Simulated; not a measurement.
# Structural relaxation of random wurtzite alloy of AlN and GaN (72 atoms), part 2 of 2

Aim: bring random wurtzite alloy of AlN and GaN (72 atoms) to a nearby minimum of the energy and see what moves.

Kohn-Sham DFT, PBEsol, PAW (set soft_2), plane waves.

The cell: 27 Ga, 36 N and 9 Al. The host structure and its lattice constant were typed by rule, without a check against the phase diagram. Sampling is at Γ alone, for a cell whose shortest periodic width is 8 Å.

So far. Step 3 (Relaxation): The relaxation changed the energy by -18.3 meV/atom, and atoms moved by 0.048 Å r.m.s., 0.084 Å at most.

### Step 5. Single point at the relaxed geometry

The electronic structure is read at the final geometry, in a run of its own.

Contents of input.yaml:

```yaml
crystal:
  lattice:
    - [9.5094, 0.0, 0.0]
    - [-4.7547, 8.23538, 0.0]
    - [0.0, 0.0, 10.2684]
  atoms:
    - { symbol: Ga, position: [0.0019, 0.00132, 0.00073] }
    - { symbol: "N", position: [0.111, 0.22311, 0.06621] }
    - { symbol: Al, position: [0.11254, 0.22297, 0.25091] }
    - { symbol: "N", position: [0.00547, 0.00321, 0.30766] }
    [... 62 atom lines left out ...]
    - { symbol: Ga, position: [0.77898, 0.88882, 0.24942] }
    - { symbol: "N", position: [0.66425, 0.66225, 0.3069] }
    - { symbol: Ga, position: [0.66589, 0.66676, 0.49758] }
    - { symbol: "N", position: [0.77833, 0.88909, 0.55974] }
    - { symbol: Ga, position: [0.77896, 0.88978, 0.74984] }
    - { symbol: "N", position: [0.66592, 0.66663, 0.81159] }
kpoints:
  mp_grid: { grid: [1, 1, 1] }
hamiltonian:
  xc: pbesol
scf:
  occupations: { method: fixed }
output:
  forces: true
  stress: true
  populations: intrinsic
  dos:
    method: { smearing: { sigma: 0.1 } }
    de: 0.1
    projected: { site_lists: { Al: [Al], Ga: [Ga], "N": ["N"] } }
  eigenvalues: true
  write_density: true
  write_potential: true
  volumetric_format: npy
```

Command:

```console
$ dft run input.yaml --threads 4 --pin off --max-ram 8192MiB --backend cpu --events-out ev --progress --plain --runs-dir out
```

Numbers of over 12 decimals in the logs are rounded to 6 here.

Output:

```text
[...]
Crystal: 72 atoms, lattice volume = 804.155 Å³
Basis set: ecut = 420 eV, 15743 PW (Γ), exchange–correlation on 128×128×144 points (8 copies of the dense FFT grid, shifted against one another)
Bands: 351, of which v1, the nominal top of the filled ones, is band 279 counted from 1 (278 counted from 0)
Symmetry: 1 space group operations
[...]
k-points: 1
[...]
SCF iter   1: F=—  HF=-119465.344175 eV  |F-HF|=—  |Δ(HF+E_count)|=         —  Δρ=8.40e-3  dr2=4.60e-1  ethr=1.77e-3  ⟨swp⟩=5.0  Hψ=1100  notcnv=0  defer=69
[...]
SCF iter   8: F=-119465.213503 eV  HF=-119465.213503 eV  |F-HF|=1.74e-8  |Δ(HF+E_count)|=   1.11e-7  Δρ=2.75e-6  dr2=6.12e-8  ethr=1.79e-11  ⟨swp⟩=17.0  Hψ=2713  notcnv=0
SCF 1 converged in 8 iterations: F = -119465.213503 eV  dr2 = 6.12e-8
[...]
SCF converged after 8 iterations
Free energy (F): -119465.213503 eV
[...]
Internal energy: -119465.213503 eV  (E = F + TS)
E sigma→0 (E₀):  -119465.213503 eV
Fermi energy:    9.044654 eV
[...]
--- Forces (eV/Å), atoms counted from 1 ---
  atom   1  Ga     0.00731311     0.02335998     0.01683928
  atom   2  N     -0.02459865    -0.01107783    -0.01472781
  atom   3  Al    -0.00427716     0.00442379    -0.00891033
  atom   4  N     -0.01329683    -0.00597380     0.01042790
  atom   5  Ga     0.00479883     0.01002951    -0.00483432
  atom   6  N      0.00255088    -0.02491565     0.02335568
  atom   7  Al     0.00237197    -0.00883741    -0.00509657
  atom   8  N     -0.00992480     0.00235353    -0.00740419
  atom   9  Ga     0.01603852    -0.00855303    -0.00279409
  atom  10  N     -0.00782803    -0.00102568     0.00314215
  atom  11  Ga    -0.00096953    -0.01505015     0.00451470
  atom  12  N      0.01300867    -0.00984087    -0.00045786
  atom  13  Ga     0.00699315    -0.00494272    -0.01096247
  atom  14  N      0.00241993     0.02571791     0.00672327
[...]
atom  71  Ga     0.00830275     0.00176887    -0.02000199
  atom  72  N     -0.00124018     0.00105599    -0.00039452
  max |Σ_I F_I| component: 8.11e-5 eV/Å
--- Stress (GPa, compression-positive) ---
        0.142665       0.000339       0.000491
        0.000339       0.160453       0.000522
        0.000491       0.000507      -1.106269
  P = ⅓ Tr σ = -0.2677 GPa (-2.677 kbar)
--- Band table (eV) ---
[...]
--- intrinsic populations: 72 sites ---
  site symbol       q [e]
     0     Ga     12.2557
     1      N      5.8417
     2     Al      1.8934
[...]
71      N      5.7532
  spilling = 0.000000 (of n_electrons = 558.000000)
```

Wall time 13 s (4 threads of Arm Neoverse V2, shared host); peak memory 1.1 GiB.

The run gave:

```yaml
free_energy: -119465.2135 eV
free_energy_per_atom: -1659.2391 eV/atom
scf_cycles: 8
pressure: -0.2677 GPa
r_m_s_force_component: 0.01016 eV/Å
longest_force: 0.03425 eV/Å
fermi_energy: 9.045 eV
spacing_of_highest_filled_and_lowest_empty_level: 2.34 eV
```

Intrinsic-atomic-orbital charges by element:

| element | coordination | atoms | mean charge (e) | spread | least | most |
| --- | --- | --- | --- | --- | --- | --- |
| Al | all | 9 | 1.11 | 0.004 | 1.10 | 1.11 |
| Ga | all | 27 | 0.747 | 0.0046 | 0.737 | 0.756 |
| N | all | 36 | -0.837 | 0.067 | -0.994 | -0.753 |

Charge against the make-up of the first shell:

| Al neighbours of N | atoms | mean charge (e) |
| --- | --- | --- |
| 0 | 12 | -0.758 |
| 1 | 13 | -0.838 |
| 2 | 10 | -0.915 |
| 3 | 1 | -0.994 |

Density of states as counts of states in windows of 1 eV (from the Fermi level), total and the larger projections:

| from (eV) | to (eV) | total | N p | Ga p | Ga s | N s | Ga d |
| --- | --- | --- | --- | --- | --- | --- | --- |
| -17 | -16 | 0.0 | 0.0 | 0.0 | 0.0 | 0.0 | 0.0 |
| -16 | -15 | 18.2 | 0.0 | 2.6 | 2.5 | 7.7 | 4.4 |
| -15 | -14 | 53.6 | 0.2 | 5.0 | 1.6 | 20.2 | 23.6 |
| -14 | -13 | 202.5 | 2.8 | 0.5 | 0.3 | 0.4 | 198.1 |
| -13 | -12 | 39.0 | 0.9 | 3.0 | 1.5 | 6.0 | 26.0 |
| -12 | -11 | 28.7 | 0.2 | 3.3 | 0.5 | 10.1 | 13.7 |
| -11 | -8 | 0.0 | 0.0 | 0.0 | 0.0 | 0.0 | 0.0 |
| -8 | -7 | 0.7 | 0.3 | 0.1 | 0.1 | 0.0 | 0.0 |
| -7 | -6 | 7.6 | 4.2 | 0.5 | 2.6 | 0.0 | 0.1 |
| -6 | -5 | 43.7 | 24.2 | 3.9 | 9.9 | 2.6 | 0.7 |
| -5 | -4 | 27.0 | 16.4 | 5.7 | 0.8 | 0.9 | 0.4 |
| -4 | -3 | 16.9 | 10.9 | 1.2 | 1.5 | 1.7 | 0.4 |
| -3 | -2 | 35.0 | 26.8 | 5.2 | 0.4 | 0.2 | 0.5 |
| -2 | -1 | 58.4 | 47.8 | 6.7 | 0.4 | 0.2 | 1.0 |
| -1 | 0 | 25.4 | 22.9 | 1.4 | 0.0 | 0.0 | 0.6 |
| 0 | 1 | 1.3 | 1.2 | 0.0 | 0.0 | 0.0 | 0.0 |
| 1 | 2 | 0.0 | 0.0 | 0.0 | 0.0 | 0.0 | 0.0 |
| 2 | 3 | 2.0 | 0.0 | 0.0 | 0.8 | 0.9 | 0.0 |
| 3 | 4 | 0.0 | 0.0 | 0.0 | 0.0 | 0.0 | 0.0 |
| 4 | 5 | 31.2 | 3.4 | 9.8 | 4.6 | 6.9 | 0.1 |

With fixed occupations the program's Fermi level is the highest filled level; weight inside the gap is the broadening of levels at its edges.

The levels nearest the highest filled one (over half full), pooled over k-points and spins:

| level less the highest filled one (eV) | occupation |
| --- | --- |
| -0.534 | 2 |
| -0.409 | 2 |
| -0.400 | 2 |
| -0.0179 | 2 |
| -0.0116 | 2 |
| 0 | 2 |
| 2.34 | 0 |
| 4.47 | 0 |
| 4.53 | 0 |
| 4.65 | 0 |
| 4.81 | 0 |
| 4.84 | 0 |

Electrostatic potential energy in the ac plane at fractional y = 0.000, with atoms of Ga and N and Al within 0.2 Å of it. With pseudopotentials it is smooth inside the atoms' cores, unlike the true potential.

Ten even steps from '0' (-38 eV) to '9' (12 eV), each cell a mean:
```
556999867767999855556999855
668999986678999976568999976
789999997689999997789999997
148999961038999972148999972
017988950028988950028988950
368877885479877884268877884
999878999999878999999878999
999999999999999999999999999
999999999999999999999999999
789999998789999987789999998
557999865557999865557999865
556899755556899755556899755
556999855556999855556999855
568999976568999976568999976
789999997789999997789999998
148999972159999972148999983
017988850028988950018988960
258877873268877884368877884
999878999999878999999878999
999999999999999999999999999
999999999999999999999999999
789999987789999987789999987
557999866667999865557999865
556899768876899755556899755
```
Columns run along a (9.5 Å; values clipped at the 3rd and 97th percentile), rows up along c (10.3 Å). Atoms in or near the plane, at fractional coordinates: Ga at (0.00, 0.00), N at (0.01, 0.31), Ga at (0.00, 0.50), N at (0.00, 0.81), Al at (0.33, 0.00), N at (0.33, 0.31), Ga at (0.33, 0.50), N at (0.33, 0.82), Ga at (0.67, 0.00), N at (0.67, 0.31), Ga at (0.67, 0.50), N at (0.67, 0.81).

Valence density in the ac plane at fractional y = 0.000, with atoms of Ga and N and Al within 0.2 Å of it. It is the smooth field of the valence electrons, not physical close to the nuclei.

Ten steps, logarithmic in the rise over the least value, from '0' (0 e/Å³) to '9' (36 e/Å³), each cell a mean:
```
852000000000000137852000137
321000001110000012321000012
221000013321000012221000012
432000134442000124432000124
542111134542101134542101134
432111123321111123432111123
111011001110011011111011011
000000000000000000000000000
000000000000000000000000000
110111101100111001110111001
531111124531111124531111124
962111148962111148962111148
852000137852000137852000137
321000012321000012321000012
221000012221000012321000012
432000134431000124432000124
542100135542101134542101134
432100124432111123432111123
111000011111011011111011011
000000000000000000000000000
000000000000000000000000000
110111100000111001110111101
531111100001111124531111124
972111100000111148962111148
```
Columns run along a (9.5 Å), rows up along c (10.3 Å). Atoms in or near the plane, at fractional coordinates: Ga at (0.00, 0.00), N at (0.01, 0.31), Ga at (0.00, 0.50), N at (0.00, 0.81), Al at (0.33, 0.00), N at (0.33, 0.31), Ga at (0.33, 0.50), N at (0.33, 0.82), Ga at (0.67, 0.00), N at (0.67, 0.31), Ga at (0.67, 0.50), N at (0.67, 0.81).

Mean intrinsic-atomic-orbital charges: Al +1.11, Ga +0.75, N -0.84 e. The charge on N changes by -0.079 e for each Al neighbour that takes the place of another kind, on average.

A closer look about N34, picked at random: 10 atoms, nearest first, numbered in the order of the input, with positions taken from that point.

| atom | x | y | z | distance (Å) | bonds | intrinsic-atomic-orbital charge (e) |
| --- | --- | --- | --- | --- | --- | --- |
| N34 | 0.00 | 0.00 | 0.00 | 0.00 | 4 | -0.84 |
| Al35 | 0.01 | -0.01 | 1.90 | 1.90 | 4 | 1.10 |
| Ga41 | -1.57 | 0.91 | -0.69 | 1.95 | 4 | 0.75 |
| Ga65 | 1.59 | 0.91 | -0.67 | 1.95 | 4 | 0.75 |
| Ga33 | 0.01 | -1.83 | -0.66 | 1.95 | 4 | 0.74 |
| N68 | 1.59 | 0.87 | 2.47 | 3.07 | 4 | -0.92 |
| N36 | 0.01 | -1.83 | 2.46 | 3.07 | 4 | -0.99 |
| N44 | -1.54 | 0.90 | 2.55 | 3.12 | 4 | -0.91 |
| N10 | -3.16 | 0.00 | -0.05 | 3.16 | 4 | -0.76 |
| N2 | -1.58 | -2.74 | 0.00 | 3.17 | 4 | -0.84 |

The column of bonds counts only the pairs N-Ga within 2.38 Å, N-Al within 2.33 Å; other neighbours, such as metal atoms beside each other in a compound, aren't counted, and periodic images can show an atom twice.

### Step 6. Results

| Item | Value |
| --- | --- |
| energy change in the relaxation | -18.3 meV/atom |
| r.m.s. displacement | 0.048 Å |
| largest displacement | 0.084 Å |
| free energy per atom | -1659.2391 eV/atom |
| density | 5.43 g/cm³ |
| pressure | -0.2677 GPa |
| r.m.s. force component | 0.01016 eV/Å |
| gap (highest filled to lowest empty level) | 2.34 eV |
| wall time of the 3 DFT runs | 48 s |

What this shows: Relaxation lowers the energy by 18.3 meV/atom and moves atoms by 0.048 Å r.m.s.; the r.m.s. force component goes from 0.51 to 0.010 eV/Å, the pressure goes from 0.26 to -0.27 GPa, and the gap from 2.32 to 2.34 eV. By the final cutoffs no bond was broken or made. First to last step the energy falls by 1.317 eV; the largest move, 0.08 Å, is that of N36. The N-Al bonds change most in mean length: from 1.937 Å (spread 0.025) to 1.901 Å (spread 0.006). Counting bonds as in the table, all Al atoms have 4, all Ga atoms have 4 and all N atoms have 4 bonded neighbours. Between filled and empty levels lie 2.34 eV at Γ alone; the mesh holds the band edges only if they fold onto it, so the gap at this level can be narrower or closed, while semilocal functionals tend to narrow gaps against experiment.

[Logs are printed without paths, hosts, clocks, repeated set-up lines and the standing remarks that a program may print on its own settings, such as how far it seeks lower states.]

[Hosts, paths, dates, database ids (printed as entryN), source tags and the programs' standing remarks are cut or masked in the printed files.]
